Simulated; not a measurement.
## KTaTe3 (built on the sites of a database entry of KTaO3): phonon inputs changed

Wanted: the effect of changed and faulty phonon settings on KTaTe3 (built on the sites of a database entry of KTaO3).

Method: DFT PBEsol, scalar-relativistic, plane waves, PAW.

The structure was built from a prototype and need not be the compound's stable phase.

## 1. The structure

Symmetry: Pm-3m, No. 221, cubic system. Conventional cell: a = 5.448 Å, b = 5.448 Å, c = 5.448 Å, α = 90.00°, β = 90.00°, γ = 90.00°. Nearest to K lie 12 Te at 3.85 Å. Nearest to Ta lie 6 Te at 2.72 Å. Nearest to Te lie 2 Ta at 2.72 Å and 4 K at 3.85 Å. Farther neighbours and most contacts between anions are not listed.

As a file:

```cif
data_structure
_symmetry_space_group_name_H-M 'P 1'
_symmetry_Int_Tables_number 1
_cell_length_a 5.4478
_cell_length_b 5.4478
_cell_length_c 5.4478
_cell_angle_alpha 90.000
_cell_angle_beta 90.000
_cell_angle_gamma 90.000
_cell_volume 161.68
loop_
_atom_site_label
_atom_site_type_symbol
_atom_site_fract_x
_atom_site_fract_y
_atom_site_fract_z
_atom_site_occupancy
K1 K 0.50000 0.50000 0.50000 1
Ta2 Ta 0.00000 0.00000 0.00000 1
Te3 Te 0.50000 0.00000 0.00000 1
Te4 Te 0.00000 0.50000 0.00000 1
Te5 Te 0.00000 0.00000 0.50000 1
```

## 2. Zone-centre response

The cell comes from relaxations at this level that are not shown. The zone centre comes first: it holds the modes that light can see, as far as symmetry allows. No field response is asked, since the mesh shows no gap.

Input file input.yaml:

```yaml
crystal:
  lattice:
    - [5.4478105987, 0.0, 0.0]
    - [0.0, 5.4478105987, 0.0]
    - [0.0, 0.0, 5.4478105987]
  atoms:
    - { symbol: K, position: [0.5, 0.5, 0.5] }
    - { symbol: Ta, position: [0.0, 0.0, 0.0] }
    - { symbol: Te, position: [0.5, 0.0, 0.0] }
    - { symbol: Te, position: [0.0, 0.5, 0.0] }
    - { symbol: Te, position: [0.0, 0.0, 0.5] }
kpoints:
  mp_grid: { grid: [8, 8, 8] }
hamiltonian:
  xc: pbesol
scf:
  occupations: { method: methfessel_paxton, width: 0.2 }
output:
  eigenvalues: true
phonons:
  method: dfpt
```

Launch:

```
$ dft run input.yaml --threads 8 --pin off --max-ram 14336MiB --backend cpu --events-out ev --progress --plain --runs-dir out
```

Numbers of over 12 decimals in the logs are rounded to 6 here.

The log of the run:

```text
zone centre: on kpoints.mp_grid the ground state, and the responses unless they are solved on pairs of k-points, stand on 125 of the mesh's 512 k-points, reduced under 8 symmetry operations, with k and −k counted as one. Each operation leaves every solved displacement unchanged or reverses it
Engine: dft, aarch64-unknown-linux-gnu
Pseudopotentials: kind: paw
Pseudopotential: K, paw, valence charge 9, recommended cutoff 420 eV (normal), K.paw
Pseudopotential: Ta, paw, valence charge 13, recommended cutoff 420 eV (normal), Ta.paw
Pseudopotential: Te, paw, valence charge 16, recommended cutoff 420 eV (normal), Te.paw
Functional definition: PBEsol
  exchange = pbesol_x
  correlation = pbesol_c
Crystal: 5 atoms, lattice volume = 161.684 Å³
Basis set: ecut = 420 eV, 3119 PW (Γ), exchange–correlation on 80×80×80 points (8 copies of the dense FFT grid, shifted against one another)
Bands: 42, of which v1, the nominal top of the filled ones, is band 35 counted from 1 (34 counted from 0)
Symmetry: 48 space group operations
k-points: 125 of 512 (irreducible under 8 space group operations)
Non-local potential: K, projectors of the file, l = 0: 3, l = 1: 2, l = 2: 2
Non-local potential: Ta, projectors of the file, l = 0: 3, l = 1: 2, l = 2: 2, l = 3: 1
Non-local potential: Te, projectors of the file, l = 0: 2, l = 1: 2, l = 2: 2, l = 3: 2
PAW form: soft (Blöchl's): semilocal exchange-correlation on the pseudo side does not see the compensation charge
PAW frozen core: K, regenerated for the run's functional, and the local potential with it (the file was generated under x = pbe(κ = 0.804, μ = 0.219515), c = pbe(β = 0.066725))
PAW frozen core: Ta, regenerated for the run's functional, and the local potential with it (the file was generated under x = pbe(κ = 0.804, μ = 0.219515), c = pbe(β = 0.066725))
PAW frozen core: Te, regenerated for the run's functional, and the local potential with it (the file was generated under x = pbe(κ = 0.804, μ = 0.219515), c = pbe(β = 0.066725))
PAW one-centre angular grid: K, 110 points (default); XC on 64 Gauss nodes
PAW one-centre angular grid: Ta, 590 points (default); XC on 64 Gauss nodes
PAW one-centre angular grid: Te, 590 points (default); XC on 64 Gauss nodes
Initial density: superposition of atomic densities (neutral atoms: chi_scale 0, normalization atom), corrected by the library's trained network
Initial wavefunctions: pseudopotential atomic-orbital guess
Functional: x = pbesol(κ = 0.804, μ = 0.123457), c = pbesol(β = 0.046)
SCF iter   1: F=—  HF=-32028.555702 eV  |F-HF|=—  |Δ(HF+E_count)|=         —  Δρ=2.36e-3  dr2=7.71e-3  ethr=1.77e-3  ⟨swp⟩=7.1  Hψ=21776  notcnv=0
preconditioner: auto → LDOS  [metal: Δε(μ)=0.021 eV  Ē_g=9.025 eV  σ=0.200 eV  W_gap=0.09  n_scr=32 (ndim 8)  ℏωp=16.0 eV  f_vac=0.043  D(μ)=5.01/eV (n_scr^D=32)  β→1.0]
SCF iter   2: F=—  HF=-32028.554294 eV  |F-HF|=—  |Δ(HF+E_count)|=   1.41e-3  S|Δr|=    0.00e0  Δρ=7.51e-4  dr2=1.32e-3  ethr=1.10e-5  ⟨swp⟩=2.1  Hψ=10670  notcnv=0  defer=3
SCF iter   3: F=—  HF=-32028.554101 eV  |F-HF|=—  |Δ(HF+E_count)|=   1.92e-4  S|Δr|=    0.00e0  Δρ=2.62e-4  dr2=1.51e-4  ethr=1.88e-6  ⟨swp⟩=2.0  Hψ=9112  notcnv=0  defer=3
SCF iter   4: F=—  HF=-32028.554055 eV  |F-HF|=—  |Δ(HF+E_count)|=   4.62e-5  S|Δr|=    0.00e0  Δρ=9.97e-5  dr2=1.22e-5  ethr=2.16e-7  ⟨swp⟩=2.1  Hψ=9188  notcnv=0  defer=3
SCF iter   5: F=—  HF=-32028.554054 eV  |F-HF|=—  |Δ(HF+E_count)|=   1.47e-6  S|Δr|=    0.00e0  Δρ=2.91e-5  dr2=1.02e-6  ethr=1.74e-8  ⟨swp⟩=2.0  Hψ=9464  notcnv=0  defer=3
SCF iter   6: F=—  HF=-32028.554052 eV  |F-HF|=—  |Δ(HF+E_count)|=   1.21e-6  S|Δr|=    0.00e0  Δρ=6.43e-6  dr2=6.06e-8  ethr=1.46e-9  ⟨swp⟩=2.3  Hψ=7394  notcnv=0  defer=3
SCF iter   7: F=—  HF=-32028.554052 eV  |F-HF|=—  |Δ(HF+E_count)|=   1.09e-8  S|Δr|=    0.00e0  Δρ=1.19e-6  dr2=3.02e-9  ethr=8.66e-11  ⟨swp⟩=2.0  Hψ=7106  notcnv=0  defer=3
SCF iter   8: F=—  HF=-32028.554052 eV  |F-HF|=—  |Δ(HF+E_count)|=  3.67e-10  S|Δr|=    0.00e0  Δρ=2.07e-7  dr2=5.60e-11  ethr=4.31e-12  ⟨swp⟩=2.9  Hψ=10168  notcnv=0  defer=3
SCF iter   9: F=-32028.554052 eV  HF=-32028.554052 eV  |F-HF|=3.64e-12  |Δ(HF+E_count)|=  1.82e-11  S|Δr|=    0.00e0  Δρ=2.79e-8  dr2=1.03e-12  ethr=1.00e-12  ⟨swp⟩=11.6  Hψ=29833  notcnv=0
SCF 1 converged in 9 iterations: F = -32028.554052 eV  dr2 = 1.03e-12
  greatest PAW one-centre occupation: 1.000 electrons in one spin orbital (limit 2), on the Ta atom at site 1 (counted from 0), in its partial waves of l = 0
DFPT response loops at Γ: preconditioner auto → Kerker (q_TF=auto, 2.373 Å⁻¹) (partly filled bands, converged f_vac=0.037); β = 1.00, the filter's whole step (`scf.mixing.beta` (0.50) is not read by the response loops under this deck's `scf.mixing.preconditioner`; to damp them name `kerker` or `kerker_dos`, under which they read `scf.mixing.beta`, and type it under 1.00, their step now; both keys bind the ground state too); Broyden in place of MSR1
SCF converged after 9 iterations
Stability not checked: this state was not tested for a lower state beside it, because cold or Methfessel-Paxton smearing, or corrected tetrahedra, fill the levels in a way that the test cannot read (fill_not_monotonic; see scf.lower_state_search)
Free energy (F): -32028.554052 eV
Harris-Foulkes:  -32028.554052 eV  (|F-HF|=3.64e-12)
Internal energy: -32028.527254 eV  (E = F + TS)
E sigma→0 (E₀):  -32028.547353 eV
Entropy (-TS):   -0.026799 eV (-5.360 meV/atom)
Fermi energy:    8.396933 eV
--- Per-component energies (eV) ---
  E_band       = -1124.489647
  E_kinetic    = 1163.306913
  E_local      = -6011.612871  (includes V_loc(G=0)·N_el)
  E_nonlocal   = -892.120347
  E_hartree    = 3291.512499
  E_xc         = -720.250741
  E_vxc        = -679.651676  (∫ρ·V_xc dr)
  E_paw        = -22789.649256  (= ΣΔE_a)
  E_vpaw       = -1287.436234  (= ΣTr[D̂ρ^β])
  E_aug_tail   = -0.000416  (compensation charges beyond the density's cutoff)
  E_ewald      = -6071.159012
  E_core_change = 1.445977  (= ΣΔE_core)
  E_smearing   = -0.026799  (= −TS)
  E_closure    = 0.000000  (closes the sum)
  Σ components = -32028.554052   (vs F -32028.554052, Δ=0.00e0)
--- Band table (eV; the first three rows and the last of 125) ---
  k-point 0: bands = [... 31 lower, 7.2235, 7.4611, 7.4611, 7.4611, 8.0994, 8.0994, 8.0994, 9.4094, ... 3 higher]
  k-point 1: bands = [... 31 lower, 7.1140, 7.4479, 7.4676, 7.7075, 7.7075, 8.4275, 8.4275, 9.4274, ... 3 higher]
  k-point 2: bands = [... 31 lower, 6.6035, 6.8813, 7.4834, 7.7508, 7.7508, 9.0857, 9.0857, 9.4577, ... 3 higher]
  k-point 124: bands = [... 31 lower, 4.2909, 8.7980, 8.7980, 8.7980, 9.7393, 9.7393, 9.7393, 10.5618, ... 3 higher]
--- Phonons (Γ-DFPT): 4 representative perturbations + reference, on 125 of 512 k-points (Σ response iterations 14) ---
  k mesh reduced under 8 symmetry operations, with k and −k counted as one. Each operation leaves every solved displacement unchanged or reverses it
  ASR residual: 3.609e-5 → 0.000e0 eV/Å²; symmetrization residual: 2.006e-5 eV/Å²
  ASR residual per site (eV/Å²): 6.79e-6 3.61e-5 1.94e-5 1.94e-5 1.94e-5
  Γ frequencies (cm⁻¹): 0.00 0.00 0.00 13.68 13.68 13.68 32.55 32.55 32.55 63.00 63.00 63.00 181.66 181.66 181.66
  non-analytic LO–TO correction: not included (Born effective charges unavailable; polar crystals: no LO–TO splitting at Γ)
```

Run time: 70 s. Hardware: 8 threads of Arm Neoverse V1, shared host; peak memory 3 GiB; 8.8 min of CPU time.

The column dr2 measures how far the density is from self-consistency, as an energy; F and HF (Harris–Foulkes) agree once it is small.

This step gave:

* volume per atom: 32.34 Å³
* gap on the k-mesh: 0 eV
* sum-rule residual before enforcement: 3.61e-5 eV/Å²
* point group: m-3m
* highest optical mode at the zone centre (no LO-TO term): 181.7 cm⁻¹
* lowest optical zone-centre mode: 13.68 cm⁻¹

Patterns of degenerate modes are one choice out of their space. The modes at Γ (shares of kinetic energy by element, %):

```tsv
mode	frequency (cm⁻¹)	symmetry	K %	Ta %	Te %
1	0.0	acoustic	6	30	63
2	0.0	acoustic	6	30	63
3	0.0	acoustic	6	30	64
4	13.7	T1u	14	46	39
5	13.7	T1u	14	46	39
6	13.7	T1u	14	46	39
7	32.5	T2u	0	0	100
8	32.5	T2u	0	0	100
9	32.5	T2u	0	0	100
10	63.0	T1u	79	2	19
11	63.0	T1u	79	2	19
12	63.0	T1u	79	2	19
13	181.7	T1u	0	22	78
14	181.7	T1u	0	22	78
15	181.7	T1u	0	22	78
```

Displacements in mode 6 (13.7 cm⁻¹), the largest set to 1:
```
K1  -0.06 -1.00 -0.31
Ta2  0.05  0.84  0.26
Te3  0.02 -0.61 -0.19
Te4 -0.04  0.33 -0.19
Te5 -0.04 -0.61  0.10
```

Displacements in mode 9 (32.5 cm⁻¹), the largest set to 1:
```
K1   0.00  0.00  0.00
Ta2  0.00  0.00  0.00
Te3  0.00  0.65  1.00
Te4  0.86  0.00 -1.00
Te5 -0.86 -0.65  0.00
```

Before it was imposed, the acoustic sum rule was missed by 3.6e-5 eV/Å². Small misses are needed for a sound result but don't prove that mesh and cutoff are converged. The lowest optical mode is real, 13.7 cm⁻¹.

## 3. Response at finite wavevector

Stability and thermal properties need the whole zone. Linear response on a 2×2×2 q mesh gives force constants as far as a supercell of that size would.

input.yaml: that of step 2 with these lines changed.

```diff
@@ -21 +21,8 @@
   method: dfpt
+  qmesh: [2, 2, 2]
+  temperatures: { t_max: 1000, t_step: 50 }
+  qpath:
+    path:
+      - [[0.0, 0.0, 0.0], [0.0, 0.5, 0.0], [0.5, 0.5, 0.0], [0.0, 0.0, 0.0], [0.5, 0.5, 0.5], [0.0, 0.5, 0.0]]
+      - [[0.5, 0.5, 0.5], [0.5, 0.5, 0.0]]
+    npoints: 10
```

The log of the run:

```text
[...]
Crystal: 5 atoms, lattice volume = 161.684 Å³
Basis set: ecut = 420 eV, 3119 PW (Γ), exchange–correlation on 80×80×80 points (8 copies of the dense FFT grid, shifted against one another)
Bands: 42, of which v1, the nominal top of the filled ones, is band 35 counted from 1 (34 counted from 0)
Symmetry: 48 space group operations
k-points: 35 of 512
[...]
SCF iter   1: F=—  HF=-32028.555837 eV  |F-HF|=—  |Δ(HF+E_count)|=         —  Δρ=2.36e-3  dr2=7.71e-3  ethr=1.77e-3  ⟨swp⟩=7.2  Hψ=6127  notcnv=0
[...]
SCF iter   9: F=-32028.554052 eV  HF=-32028.554052 eV  |F-HF|=7.28e-12  |Δ(HF+E_count)|=  7.28e-12  S|Δr|=    0.00e0  Δρ=2.39e-8  dr2=6.49e-13  ethr=1.00e-12  ⟨swp⟩=10.9  Hψ=8012  notcnv=0
SCF 1 converged in 9 iterations: F = -32028.554052 eV  dr2 = 6.49e-13
[...]
iter 1 solved again at ethr=3.08e-7 eV; its pass at ethr=3.10e-3 eV (dr2=2.16e-4 eV) is discarded
SCF iter   1: F=—  HF=-32028.554052 eV  |F-HF|=—  |Δ(HF+E_count)|=         —  Δρ=8.82e-7  dr2=7.50e-10  ethr=3.08e-7  ⟨swp⟩=3.5  Hψ=9664  notcnv=0
eigensolver tolerance schedule: the retry pair's looser diagonalisation over-reported the residual by 287499.92 of it (diagonalisation noise at an unbounded share of the residual, at the tolerance the schedule requests for it); recorded, not acted on — ethr = c·dr2/N_el stays at c = 1.0e-1
[...]
SCF iter   2: F=—  HF=-32028.554052 eV  |F-HF|=—  |Δ(HF+E_count)|=   9.80e-8  S|Δr|=    0.00e0  Δρ=1.03e-6  dr2=1.05e-9  ethr=1.07e-12  ⟨swp⟩=4.8  Hψ=4678  notcnv=0
[...]
SCF iter   7: F=-32028.554052 eV  HF=-32028.554052 eV  |F-HF|=0.00e0  |Δ(HF+E_count)|=  1.46e-11  S|Δr|=    0.00e0  Δρ=4.87e-8  dr2=2.21e-12  ethr=1.00e-12  ⟨swp⟩=4.8  Hψ=3791  notcnv=0
SCF 2 converged in 7 iterations: F = -32028.554052 eV  dr2 = 2.21e-12
phonons: the bands overlap, so this run is a metal and interpolates without the dipole-dipole term. If the crystal is really an insulator or semiconductor, its LO-TO splitting is missing
NSCF: frozen V_eff on 35 k-points
[...]
DFPT response loops at q = (0, 0, 0) (fractional): preconditioner auto → Kerker (q_TF=auto, 2.373 Å⁻¹) (partly filled bands, converged f_vac=0.037); β = 1.00, the filter's whole step (`scf.mixing.beta` (0.50) is not read by the response loops under this deck's `scf.mixing.preconditioner`; to damp them name `kerker` or `kerker_dos`, under which they read `scf.mixing.beta`, and type it under 1.00, their step now; both keys bind the ground state too); Broyden in place of MSR1
[...]
SCF converged after 9 iterations
[...]
Free energy (F): -32028.554052 eV
[...]
Internal energy: -32028.527254 eV  (E = F + TS)
E sigma→0 (E₀):  -32028.547353 eV
Entropy (-TS):   -0.026799 eV (-5.360 meV/atom)
Fermi energy:    8.396933 eV
[...]
--- Band table (eV; the first three rows and the last of 35) ---
  k-point 0: bands = [... 31 lower, 7.2235, 7.4611, 7.4611, 7.4611, 8.0994, 8.0994, 8.0994, 9.4094, ... 3 higher]
  k-point 1: bands = [... 31 lower, 7.1140, 7.4479, 7.4676, 7.7075, 7.7075, 8.4275, 8.4275, 9.4274, ... 3 higher]
  k-point 2: bands = [... 31 lower, 6.6035, 6.8813, 7.4834, 7.7508, 7.7508, 9.0857, 9.0857, 9.4577, ... 3 higher]
  k-point 34: bands = [... 31 lower, 4.2909, 8.7980, 8.7980, 8.7980, 9.7393, 9.7393, 9.7393, 10.5618, ... 3 higher]
--- Phonons (Γ-DFPT): 4 representative perturbations + reference (Σ response iterations 14) ---
  ASR residual: 3.489e-5 → 0.000e0 eV/Å²; symmetrization residual: 1.969e-5 eV/Å²
  ASR residual per site (eV/Å²): 1.20e-5 3.49e-5 3.61e-6 3.61e-6 3.61e-6
[...]
--- Phonons (arbitrary-q DFPT): 4 irreducible q on the 2×2×2 mesh ---
  q = [0.0000, 0.0000, 0.0000] (star 1, of the zone-centre solve; hermiticity 3.46e-6, symmetrization 1.40e-11): -0.00 -0.00 0.00 13.68 13.68 13.68 32.55 32.55 32.55 63.00 63.00 63.00 181.66 181.66 181.66
  q = [0.0000, 0.0000, -0.5000] (star 3, 9 solved perturbations in 975 linear systems a pass and spin channel, the states on 125 of 512 k-point pairs; hermiticity 2.73e-6, symmetrization 1.80e-11): -15.60 -15.60 31.34 31.34 41.18 48.98 48.98 53.14 57.51 68.92 68.92 103.53 179.09 179.09 180.77
[...]
sum rule: each row above includes the acoustic sum rule's correction from the zone centre's row sums; it moved no ω² by more than (0.29 cm⁻¹)²
  mesh force constants: q→R imaginary residual 1.67e-18; ASR residual 3.489e-5 → 0.000e0 eV/Å²; symmetrization residual 5.329e-15 eV/Å²
  interpolated dispersion: 62 rows × 15 modes
  density of states and harmonic sums: on the 12×12×12 q-mesh, interpolated from the force constants of a 2×2×2 supercell (no non-analytic term)
  largest difference from the sums on the solved wave vectors: F 4.12e-1 eV, S 5.25e-4 and C_V 1.14e-4 eV/K
  zero-point energy: 0.067595 eV/cell   skipped modes (ω ≤ 0): 114, of them read as no rigid motion or as one in doubt: 111 (1.183e0 modes/cell left out, lowest -32.52 cm⁻¹)   left out of the sums: 7.90e-2 of the cell's modes: C_V's classical limit lies that fraction below 3 k_B per atom; for a crystal, a wire or a layer, F and S can be off by more, and a phonons.interpolated_qmesh denser along its periods is the remedy for the sampling
```

It took 5.6 min on 8 threads; peak memory 2.5 GiB.

This step gave:

```yaml
sum_rule_residual_before_enforcement: 3.49e-5 eV/Å²
lowest_frequency_on_the_path: -32.52 cm⁻¹
highest_frequency_on_the_path_or_at_a_solved_wavevector: 208.8 cm⁻¹
lowest_mode_on_the_q_mesh_acoustic_modes_at_gamma_apart: -32.52 cm⁻¹
```

Frequencies (cm⁻¹) solved at each irreducible wavevector; negative means imaginary. Frequencies by wavevector, by row:

```tsv
q in reciprocal lattice units	star	mode 1	mode 2	mode 3	mode 4	mode 13	mode 14	mode 15
0 0 0	1	0	0	0	13.7	181.7	181.7	181.7
0 0 -0.5	3	-15.6	-15.6	31.3	31.3	179.1	179.1	180.8
0 -0.5 -0.5	3	-31.3	-23.7	39.8	39.8	105.5	176.8	194.7
-0.5 -0.5 -0.5	1	-32.5	-32.5	-32.5	-29.4	103.6	103.6	208.1
```

Symmetry leaves 4 wavevectors to solve. The lowest mode among them, the acoustic zeros apart, lies at q = (-0.5, -0.5, -0.5) and is imaginary, 32.5i cm⁻¹, so the energy falls along it.

[end of part 1 of 2]

[Logs are printed without paths, hosts, clocks, repeated set-up lines and the standing remarks that a program may print on its own settings, such as how far it seeks lower states.]

[Hosts, paths, dates, database ids (printed as entryN), source tags and the programs' standing remarks are cut or masked in the printed files.]
